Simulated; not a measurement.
# BeH2 (model cell, started as CdI2 type): phonon inputs changed, part 2 of 2

Wanted: the effect of changed and faulty phonon settings on BeH2 (model cell, started as CdI2 type).

DFT PBEsol, scalar-relativistic, plane waves, PAW.

So far, highest frequency on the path or at a solved wavevector (cm⁻¹): step 3 (the dispersion) 1444.

The structure was built from a prototype and need not be the compound's stable phase.

## Step 4: Test: a path without a q mesh

The change under test: a path without a q mesh. Against the base run the input also has no typed dielectric and Born tensors and a cap on SCF iterations.

input.yaml

```yaml
crystal:
  lattice:
    - [2.310161642, 0.0, 0.0]
    - [-1.155080821, 2.0006586688, 0.0]
    - [0.0, 0.0, 4.1024595953]
  atoms:
    - { symbol: Be, position: [0.0, 0.0, 0.0] }
    - { symbol: H, position: [0.3333333333, 0.6666666667, 0.2150500947] }
    - { symbol: H, position: [0.6666666667, 0.3333333333, 0.7849499053] }
kpoints:
  mp_grid: { grid: [12, 12, 6] }
hamiltonian:
  xc: pbesol
scf:
  occupations: { method: fixed }
  max_iter: 50
output:
  eigenvalues: true
phonons:
  method: dfpt
  qpath: { path: [[0, 0, 0], [0.5, 0, 0]], npoints: 10 }
```

The run is started by

```bash
> dft run input.yaml --threads 4 --pin off --max-ram 7168MiB --backend cpu --events-out ev --progress --plain --runs-dir out
```

Numbers of over 12 decimals in the logs are rounded to 6 here.

The program printed:

```text
Error: invalid value for `phonons.qpath`: set with method: dfpt but no qmesh — the dispersion is interpolated from the force constants that qmesh's solves give; without qmesh the run has at most the zone centre's force constants, and it interpolates nothing from them; set qmesh ([4, 4, 4], say), the mesh of wave vectors that is solved, alongside qpath
```

The job ended after 0.04 s (4 threads of Arm Neoverse N1, shared host; peak memory 0.21 GiB).

The input was rejected at the start.

The program's message: “Error: invalid value for `phonons.qpath`: set with method: dfpt but no qmesh — the dispersion is interpolated from the force constants that qmesh's solves give; without qmesh the run has at most the z …”

The fault put into the input: a path without a q mesh.

## Step 5: Test: a typed displacement of 0.08 Å

The change under test: a typed displacement of 0.08 Å. A short step drowns in force noise and a long one picks up anharmonic terms. Against the base run the input also has finite displacements, to which this key belongs, in place of linear response, in a 2×2×2 supercell and no typed dielectric and Born tensors.

input.yaml, the sections that differ from step 4:

```yaml
scf:
  occupations: { method: fixed }
phonons:
  method: fd
  supercell: [2, 2, 2]
  temperatures: { t_max: 1000, t_step: 50 }
  qpath:
    path:
      - [[0.0, 0.0, 0.0], [0.5, 0.0, 0.0], [0.33333333, 0.33333333, 0.0], [0.0, 0.0, 0.0], [0.0, 0.0, 0.5], [0.5, 0.0, 0.5], [0.33333333, 0.33333333, 0.5], [0.0, 0.0, 0.5]]
      - [[0.5, 0.0, 0.5], [0.5, 0.0, 0.0]]
      - [[0.33333333, 0.33333333, 0.5], [0.33333333, 0.33333333, 0.0]]
    npoints: 10
  amplitude: 0.08
# crystal, kpoints, hamiltonian, output: as in step 4
```

The program printed:

```text
[...]
Crystal: 24 atoms, lattice volume = 151.687 Å³
Basis set: ecut = 420 eV, 2961 PW (Γ), exchange–correlation on 64×64×120 points (8 copies of the dense FFT grid, shifted against one another)
Bands: 40, of which v1, the nominal top of the filled ones, is band 16 counted from 1 (15 counted from 0)
Symmetry: 96 space group operations
k-points: 17 of 108
[...]
SCF iter   1: F=—  HF=-972.477727 eV  |F-HF|=—  |Δ(HF+E_count)|=         —  Δρ=1.01e-7  dr2=1.81e-11  ethr=3.13e-11  ⟨swp⟩=3.0  Hψ=1609  notcnv=0
[...]
SCF iter   2: F=-972.477727 eV  HF=-972.477727 eV  |F-HF|=6.82e-13  |Δ(HF+E_count)|=  3.75e-12  Δρ=4.37e-8  dr2=3.49e-12  ethr=1.00e-12  ⟨swp⟩=2.0  Hψ=1020  notcnv=0
SCF 1 converged in 2 iterations: F = -972.477727 eV  dr2 = 3.49e-12
[...]
Crystal: 3 atoms, lattice volume = 18.961 Å³
Basis set: ecut = 420 eV, 373 PW (Γ), exchange–correlation on 32×32×60 points (8 copies of the dense FFT grid, shifted against one another)
Bands: 6, of which v1, the nominal top of the filled ones, is band 2 counted from 1 (1 counted from 0)
Symmetry: 12 space group operations
k-points: 242 of 864 (irreducible under 2 space group operations, time reversal used)
[...]
iter 1 solved again at ethr=8.02e-8 eV; its pass at ethr=3.10e-3 eV (dr2=3.21e-6 eV) is discarded
SCF iter   1: F=—  HF=-121.559716 eV  |F-HF|=—  |Δ(HF+E_count)|=         —  Δρ=1.41e-7  dr2=2.35e-12  ethr=8.02e-8  ⟨swp⟩=2.4  Hψ=16152  notcnv=0  defer=476
eigensolver tolerance schedule: the retry pair's looser diagonalisation over-reported the residual by 1366331.66 of it (diagonalisation noise at an unbounded share of the residual, at the tolerance the schedule requests for it); recorded, not acted on — ethr = c·dr2/N_el stays at c = 1.0e-1
[...]
SCF iter   2: F=—  HF=-121.559716 eV  |F-HF|=—  |Δ(HF+E_count)|=   7.71e-9  Δρ=5.98e-8  dr2=9.69e-13  ethr=1.00e-12  ⟨swp⟩=5.1  Hψ=6866  notcnv=0
SCF iter   3: F=-121.559716 eV  HF=-121.559716 eV  |F-HF|=7.11e-14  |Δ(HF+E_count)|=  1.28e-13  Δρ=3.94e-8  dr2=3.72e-13  ethr=1.00e-12  ⟨swp⟩=1.0  Hψ=3630  notcnv=0
SCF 2 converged in 3 iterations: F = -121.559716 eV  dr2 = 3.72e-13
[...]
Symmetry: 2 space group operations
k-points: 34 of 108 (time reversal used)
[...]
SCF iter   7: F=-972.451680 eV  HF=-972.451680 eV  |F-HF|=9.49e-11  |Δ(HF+E_count)|=   4.39e-9  Δρ=2.10e-7  dr2=7.21e-11  ethr=1.00e-12  ⟨swp⟩=3.3  Hψ=3902  notcnv=0
SCF 3 converged in 7 iterations: F = -972.451680 eV  dr2 = 7.21e-11
[...]
SCF iter   7: F=-972.462037 eV  HF=-972.462037 eV  |F-HF|=3.64e-11  |Δ(HF+E_count)|=   2.05e-9  Δρ=1.82e-7  dr2=5.76e-11  ethr=1.00e-12  ⟨swp⟩=3.1  Hψ=3821  notcnv=0
SCF 4 converged in 7 iterations: F = -972.462037 eV  dr2 = 5.76e-11
[...]
SCF iter   7: F=-972.459072 eV  HF=-972.459072 eV  |F-HF|=7.28e-12  |Δ(HF+E_count)|=  2.26e-10  Δρ=1.25e-7  dr2=3.38e-11  ethr=1.00e-12  ⟨swp⟩=3.0  Hψ=3760  notcnv=0
SCF 5 converged in 7 iterations: F = -972.459072 eV  dr2 = 3.38e-11
[...]
SCF converged after 2 iterations
Free energy (F): -972.477727 eV
[...]
Internal energy: -972.477727 eV  (E = F + TS)
E sigma→0 (E₀):  -972.477727 eV
Fermi energy:    1.129475 eV
[...]
--- Forces (eV/Å), atoms counted from 1 ---
  atom   1  Be    -0.00000000     0.00000000     0.00000000
  atom   2  H      0.00000000    -0.00000000     0.00022204
  atom   3  H     -0.00000000     0.00000000    -0.00022204
  atom   4  Be    -0.00000000    -0.00000000    -0.00000000
  atom   5  H     -0.00000000    -0.00000000     0.00022204
  atom   6  H      0.00000000     0.00000000    -0.00022204
  atom   7  Be     0.00000000     0.00000000    -0.00000000
  atom   8  H      0.00000000    -0.00000000     0.00022204
  atom   9  H      0.00000000     0.00000000    -0.00022204
  atom  10  Be     0.00000000    -0.00000000    -0.00000000
  atom  11  H     -0.00000000    -0.00000000     0.00022204
  atom  12  H      0.00000000     0.00000000    -0.00022204
  atom  13  Be    -0.00000000     0.00000000    -0.00000000
  atom  14  H     -0.00000000    -0.00000000     0.00022204
  atom  15  H     -0.00000000     0.00000000    -0.00022204
  atom  16  Be    -0.00000000     0.00000000     0.00000000
  atom  17  H      0.00000000    -0.00000000     0.00022204
  atom  18  H     -0.00000000     0.00000000    -0.00022204
  atom  19  Be     0.00000000     0.00000000     0.00000000
  atom  20  H      0.00000000    -0.00000000     0.00022204
  atom  21  H     -0.00000000     0.00000000    -0.00022204
  atom  22  Be     0.00000000    -0.00000000    -0.00000000
  atom  23  H      0.00000000    -0.00000000     0.00022204
  atom  24  H      0.00000000     0.00000000    -0.00022204
  max |Σ_I F_I| component: 1.59e-18 eV/Å
--- Band table (eV; the first three rows and the last of 17) ---
  k-point 0: bands = [... 12 lower, 0.6966, 0.7509, 0.7509, 0.7509, 5.4163, 5.4163, 5.4163, 5.6067, ... 20 higher]
  k-point 1: bands = [... 12 lower, 0.7162, 0.7445, 0.7445, 0.7445, 5.6820, 5.6820, 5.6820, 6.4443, ... 20 higher]
  k-point 2: bands = [... 12 lower, 0.6779, 0.8166, 0.8166, 0.9589, 5.2820, 5.2820, 5.2963, 5.8032, ... 20 higher]
  k-point 16: bands = [... 12 lower, -0.8216, -0.8216, -0.7273, -0.7273, 7.8549, 8.1169, 8.4739, 8.4739, ... 20 higher]
--- Phonons: 3 displaced members + reference (amplitude 0.08 Å, Σ member SCF iterations 21) ---
  symmetry images taken by strict's conditions (phonons.symmetry_images: auto; settled by no image being taken that strict refuses)
  ASR residual: 3.291e-2 → 0.000e0 eV/Å²; symmetrization residual: 8.457e-3 eV/Å²
  largest component of a force at the reference: 2.2e-4 eV/Å
  ASR residual per site (eV/Å²): 3.29e-2 1.65e-2 1.65e-2
  Γ frequencies (cm⁻¹): 0.00 0.00 0.00 781.97 781.97 1304.32 1304.32 1320.58 1377.35
  Unit cell's response to a homogeneous field, on a k mesh of 12×12×6: 2 representative field directions (Σ response iterations 11)
  ε∞ (high-frequency dielectric tensor):
        6.348502     0.000000     0.000000
       -0.000000     6.348502     0.000000
        0.000000    -0.000000     3.356112
  ε⁰ (static dielectric tensor): not given — the deck does not say what the cell's rigid motions are, and on a molecule in a box or a wire the rigid rotations would enter the sum over the modes at Γ. For a crystal or a slab, whose only rigid motions are the translations, set phonons.rigid_motions: translations.
  Born effective charges Z* (e; rows j = field, columns β = displacement):
    site 0:
         2.20462    0.00000    0.00000
        -0.00000    2.20462    0.00000
         0.00000   -0.00000    0.56022
    site 1:
        -1.10231   -0.00000   -0.00000
         0.00000   -1.10231   -0.00000
        -0.00000    0.00000   -0.28011
    site 2:
        -1.10231   -0.00000   -0.00000
         0.00000   -1.10231   -0.00000
        -0.00000    0.00000   -0.28011
  Z* charge neutrality: 1.224e-5 e pre-enforcement
  k-mesh period / interband length: 27.7 Å / 1.83 Å = 15.13 at k = (0.1667, 0.3333, -0.3333), direct gap 4.625 eV — 14 or more, which is no proof of convergence
  optical modes at Γ without the LO–TO term, one row a degenerate level:
      ω (cm⁻¹)  modes    IR ((D/Å)²/amu)
        781.97      2           136.1261
       1304.32      2             0.0000
       1320.58      1             4.3951
       1377.35      1             0.0000
  optical modes at Γ + LO–TO along q̂ = [1.0000, 0.0000, 0.0000]:
      ω (cm⁻¹)  modes    IR ((D/Å)²/amu)
        781.97      1            68.0631
       1304.32      2             0.0000
       1320.58      1             4.3951
       1348.13      1            68.0631
       1377.35      1             0.0000
  optical modes at Γ + LO–TO along q̂ = [0.0000, 1.0000, 0.0000]:
      ω (cm⁻¹)  modes    IR ((D/Å)²/amu)
        781.97      1            68.0631
       1304.32      2             0.0000
       1320.58      1             4.3951
       1348.13      1            68.0631
       1377.35      1             0.0000
  optical modes at Γ + LO–TO along q̂ = [0.0000, 0.0000, 1.0000]:
      ω (cm⁻¹)  modes    IR ((D/Å)²/amu)
        781.97      2           136.1261
       1304.32      2             0.0000
       1375.22      1             4.3951
       1377.35      1             0.0000
[...]
```

The job ended after 43 s (4 threads; peak memory 0.6 GiB).

This step gave:

```
atoms in the supercell                                  : 24
sum-rule residual before enforcement                    : 0.03291 eV/Å²
miss of the charge sum rule                             : 1.22e-5 e
highest frequency on the path or at a solved wavevector : 1435 cm⁻¹
highest optical mode at the zone centre (no LO-TO term) : 1377 cm⁻¹
lowest optical zone-centre mode                         : 782.0 cm⁻¹
mean high-frequency dielectric constant                 : 5.351
top of the zone-centre spectrum with the field          : 1377 cm⁻¹
```

Without the LO-TO term. Patterns of degenerate modes are one choice out of their space. Modes at Γ, with each element's share of the kinetic energy:

```csv
mode,frequency (cm⁻¹),symmetry,Be %,H %
1,0.0,acoustic,82,18
2,0.0,acoustic,82,18
3,0.0,acoustic,82,18
4,782.0,Eu,18,82
5,782.0,Eu,18,82
6,1304.3,Eg,0,100
7,1304.3,Eg,0,100
8,1320.6,A2u,18,82
9,1377.3,A1g,0,100
```

With finite displacements and a typed displacement of 0.08 Å in place of linear response, the modes at Γ move by up to 24.6 cm⁻¹.

## Step 6: Test: a typed displacement of 0.01 Å

The change under test: a typed displacement of 0.01 Å. A short step drowns in force noise and a long one picks up anharmonic terms. Against the base run the input also has finite displacements, to which this key belongs, in place of linear response, in a 2×2×2 supercell and no typed dielectric and Born tensors.

input.yaml: that of step 5 with these lines changed.

```diff
@@ -27,2 +27,2 @@
     npoints: 10
-  amplitude: 0.08
+  amplitude: 0.01
```

The program printed:

```text
[...]
Crystal: 24 atoms, lattice volume = 151.687 Å³
Basis set: ecut = 420 eV, 2961 PW (Γ), exchange–correlation on 64×64×120 points (8 copies of the dense FFT grid, shifted against one another)
Bands: 40, of which v1, the nominal top of the filled ones, is band 16 counted from 1 (15 counted from 0)
Symmetry: 96 space group operations
k-points: 17 of 108
[...]
SCF iter   1: F=—  HF=-972.477727 eV  |F-HF|=—  |Δ(HF+E_count)|=         —  Δρ=1.01e-7  dr2=1.81e-11  ethr=3.13e-11  ⟨swp⟩=3.0  Hψ=1609  notcnv=0
[...]
SCF iter   2: F=-972.477727 eV  HF=-972.477727 eV  |F-HF|=6.82e-13  |Δ(HF+E_count)|=  3.75e-12  Δρ=4.37e-8  dr2=3.49e-12  ethr=1.00e-12  ⟨swp⟩=2.0  Hψ=1020  notcnv=0
SCF 1 converged in 2 iterations: F = -972.477727 eV  dr2 = 3.49e-12
[...]
Crystal: 3 atoms, lattice volume = 18.961 Å³
Basis set: ecut = 420 eV, 373 PW (Γ), exchange–correlation on 32×32×60 points (8 copies of the dense FFT grid, shifted against one another)
Bands: 6, of which v1, the nominal top of the filled ones, is band 2 counted from 1 (1 counted from 0)
Symmetry: 12 space group operations
k-points: 242 of 864 (irreducible under 2 space group operations, time reversal used)
[...]
SCF iter   3: F=-121.559716 eV  HF=-121.559716 eV  |F-HF|=7.11e-14  |Δ(HF+E_count)|=  1.28e-13  Δρ=3.94e-8  dr2=3.72e-13  ethr=1.00e-12  ⟨swp⟩=1.0  Hψ=3630  notcnv=0
SCF 2 converged in 3 iterations: F = -121.559716 eV  dr2 = 3.72e-13
[...]
Symmetry: 2 space group operations
k-points: 34 of 108 (time reversal used)
[...]
SCF iter   6: F=-972.477326 eV  HF=-972.477326 eV  |F-HF|=5.01e-11  |Δ(HF+E_count)|=   2.01e-9  Δρ=1.94e-7  dr2=9.31e-11  ethr=1.00e-12  ⟨swp⟩=3.4  Hψ=3738  notcnv=0
SCF 3 converged in 6 iterations: F = -972.477326 eV  dr2 = 9.31e-11
[...]
SCF iter   7: F=-972.477465 eV  HF=-972.477465 eV  |F-HF|=4.55e-13  |Δ(HF+E_count)|=  6.03e-12  Δρ=3.44e-8  dr2=2.62e-12  ethr=1.00e-12  ⟨swp⟩=4.0  Hψ=3026  notcnv=0
SCF 4 converged in 7 iterations: F = -972.477465 eV  dr2 = 2.62e-12
[...]
SCF iter   4: F=-972.477457 eV  HF=-972.477457 eV  |F-HF|=3.52e-12  |Δ(HF+E_count)|=  3.18e-12  Δρ=1.35e-7  dr2=2.36e-11  ethr=1.00e-12  ⟨swp⟩=4.0  Hψ=3093  notcnv=0
SCF 5 converged in 4 iterations: F = -972.477457 eV  dr2 = 2.36e-11
[...]
SCF converged after 2 iterations
Free energy (F): -972.477727 eV
[...]
Internal energy: -972.477727 eV  (E = F + TS)
E sigma→0 (E₀):  -972.477727 eV
Fermi energy:    1.129475 eV
[...]
--- Forces (eV/Å), atoms counted from 1 ---
  atom   1  Be    -0.00000000     0.00000000     0.00000000
  atom   2  H      0.00000000    -0.00000000     0.00022204
  atom   3  H     -0.00000000     0.00000000    -0.00022204
  atom   4  Be    -0.00000000    -0.00000000    -0.00000000
  atom   5  H     -0.00000000    -0.00000000     0.00022204
  atom   6  H      0.00000000     0.00000000    -0.00022204
  atom   7  Be     0.00000000     0.00000000    -0.00000000
  atom   8  H      0.00000000    -0.00000000     0.00022204
  atom   9  H      0.00000000     0.00000000    -0.00022204
  atom  10  Be     0.00000000    -0.00000000    -0.00000000
  atom  11  H     -0.00000000    -0.00000000     0.00022204
  atom  12  H      0.00000000     0.00000000    -0.00022204
  atom  13  Be    -0.00000000     0.00000000    -0.00000000
  atom  14  H     -0.00000000    -0.00000000     0.00022204
  atom  15  H     -0.00000000     0.00000000    -0.00022204
  atom  16  Be    -0.00000000     0.00000000     0.00000000
  atom  17  H      0.00000000    -0.00000000     0.00022204
  atom  18  H     -0.00000000     0.00000000    -0.00022204
  atom  19  Be     0.00000000     0.00000000     0.00000000
  atom  20  H      0.00000000    -0.00000000     0.00022204
  atom  21  H     -0.00000000     0.00000000    -0.00022204
  atom  22  Be     0.00000000    -0.00000000    -0.00000000
  atom  23  H      0.00000000    -0.00000000     0.00022204
  atom  24  H      0.00000000     0.00000000    -0.00022204
  max |Σ_I F_I| component: 1.59e-18 eV/Å
--- Band table (eV; the first three rows and the last of 17) ---
  k-point 0: bands = [... 12 lower, 0.6966, 0.7509, 0.7509, 0.7509, 5.4163, 5.4163, 5.4163, 5.6067, ... 20 higher]
  k-point 1: bands = [... 12 lower, 0.7162, 0.7445, 0.7445, 0.7445, 5.6820, 5.6820, 5.6820, 6.4443, ... 20 higher]
  k-point 2: bands = [... 12 lower, 0.6779, 0.8166, 0.8166, 0.9589, 5.2820, 5.2820, 5.2963, 5.8032, ... 20 higher]
  k-point 16: bands = [... 12 lower, -0.8216, -0.8216, -0.7273, -0.7273, 7.8549, 8.1169, 8.4739, 8.4739, ... 20 higher]
[...]
ASR residual: 5.380e-4 → 0.000e0 eV/Å²; symmetrization residual: 1.286e-4 eV/Å²
  largest component of a force at the reference: 2.2e-4 eV/Å
  ASR residual per site (eV/Å²): 5.38e-4 2.55e-4 2.55e-4
  Γ frequencies (cm⁻¹): 0.00 0.00 0.00 757.77 757.77 1293.55 1293.55 1309.96 1369.29
[...]
ε∞ (high-frequency dielectric tensor):
        6.348502     0.000000     0.000000
       -0.000000     6.348502     0.000000
        0.000000    -0.000000     3.356112
[...]
Born effective charges Z* (e; rows j = field, columns β = displacement):
    site 0:
         2.20462    0.00000    0.00000
        -0.00000    2.20462    0.00000
         0.00000   -0.00000    0.56022
    site 1:
        -1.10231   -0.00000   -0.00000
         0.00000   -1.10231   -0.00000
        -0.00000    0.00000   -0.28011
    site 2:
        -1.10231   -0.00000   -0.00000
         0.00000   -1.10231   -0.00000
        -0.00000    0.00000   -0.28011
  Z* charge neutrality: 1.224e-5 e pre-enforcement
[...]
optical modes at Γ without the LO–TO term, one row a degenerate level:
      ω (cm⁻¹)  modes    IR ((D/Å)²/amu)
        757.77      2           136.1261
       1293.55      2             0.0000
       1309.96      1             4.3951
       1369.29      1             0.0000
  optical modes at Γ + LO–TO along q̂ = [1.0000, 0.0000, 0.0000]:
      ω (cm⁻¹)  modes    IR ((D/Å)²/amu)
        757.77      1            68.0631
       1293.55      2             0.0000
       1309.96      1             4.3951
       1334.24      1            68.0631
       1369.29      1             0.0000
  optical modes at Γ + LO–TO along q̂ = [0.0000, 1.0000, 0.0000]:
      ω (cm⁻¹)  modes    IR ((D/Å)²/amu)
        757.77      1            68.0631
       1293.55      2             0.0000
       1309.96      1             4.3951
       1334.24      1            68.0631
       1369.29      1             0.0000
  optical modes at Γ + LO–TO along q̂ = [0.0000, 0.0000, 1.0000]:
      ω (cm⁻¹)  modes    IR ((D/Å)²/amu)
        757.77      2           136.1261
       1293.55      2             0.0000
       1365.03      1             4.3951
       1369.29      1             0.0000
[...]
```

It took 24 s on 4 threads; peak memory 0.6 GiB.

Numbers from this step:

* sum-rule residual before enforcement: 5.38e-4 eV/Å²
* highest frequency on the path or at a solved wavevector: 1425 cm⁻¹
* highest optical mode at the zone centre (no LO-TO term): 1369 cm⁻¹
* lowest optical zone-centre mode: 757.8 cm⁻¹
* top of the zone-centre spectrum with the field: 1369 cm⁻¹

Without the LO-TO term. Patterns of degenerate modes are one choice out of their space. The modes at Γ (shares of kinetic energy by element, %):

| mode | frequency (cm⁻¹) | symmetry | Be % | H % |
| --- | --- | --- | --- | --- |
| 1 | 0.0 | acoustic | 82 | 18 |
| 2 | 0.0 | acoustic | 82 | 18 |
| 3 | 0.0 | acoustic | 82 | 18 |
| 4 | 757.8 | Eu | 18 | 82 |
| 5 | 757.8 | Eu | 18 | 82 |
| 6 | 1293.5 | Eg | 0 | 100 |
| 7 | 1293.5 | Eg | 0 | 100 |
| 8 | 1310.0 | A2u | 18 | 82 |
| 9 | 1369.3 | A1g | 0 | 100 |

With finite displacements and a typed displacement of 0.01 Å in place of linear response, the modes at Γ move by up to 0.4 cm⁻¹.

## Step 7: Summary of results

- highest optical mode at the zone centre (no LO-TO term), base: 1369 cm⁻¹
- lowest optical zone-centre mode, base: 757 cm⁻¹
- highest optical mode at the zone centre (no LO-TO term), a typed displacement of 0.08 Å: 1377 cm⁻¹
- lowest optical zone-centre mode, a typed displacement of 0.08 Å: 782 cm⁻¹
- highest optical mode at the zone centre (no LO-TO term), a typed displacement of 0.01 Å: 1369 cm⁻¹
- lowest optical zone-centre mode, a typed displacement of 0.01 Å: 758 cm⁻¹

**Reading.** Of the tests that ran, the largest move (24.6 cm⁻¹) comes with a typed displacement of 0.08 Å. With a path without a q mesh the run was refused at the start: a path without a q mesh. With finite displacements and a typed displacement of 0.08 Å in place of linear response, the modes at Γ move by up to 24.6 cm⁻¹. With finite displacements and a typed displacement of 0.01 Å in place of linear response, the modes at Γ move by up to 0.4 cm⁻¹. The q mesh stands for a supercell only 8.2 Å across, so branches between the solved wavevectors are rough. The program warns that the interpolation holds no quadrupole term, so branches close to Γ can be off in this crystal. The starting cell was built on a prototype and not taken from a measurement, so the phase need not exist. These are harmonic frequencies at zero temperature: anharmonic shifts, linewidths and thermal expansion are left out.

[Logs are printed without paths, hosts, clocks, repeated set-up lines and the standing remarks that a program may print on its own settings, such as how far it seeks lower states.]

[Hosts, paths, dates, database ids (printed as entryN), source tags and the programs' standing remarks are cut or masked in the printed files.]
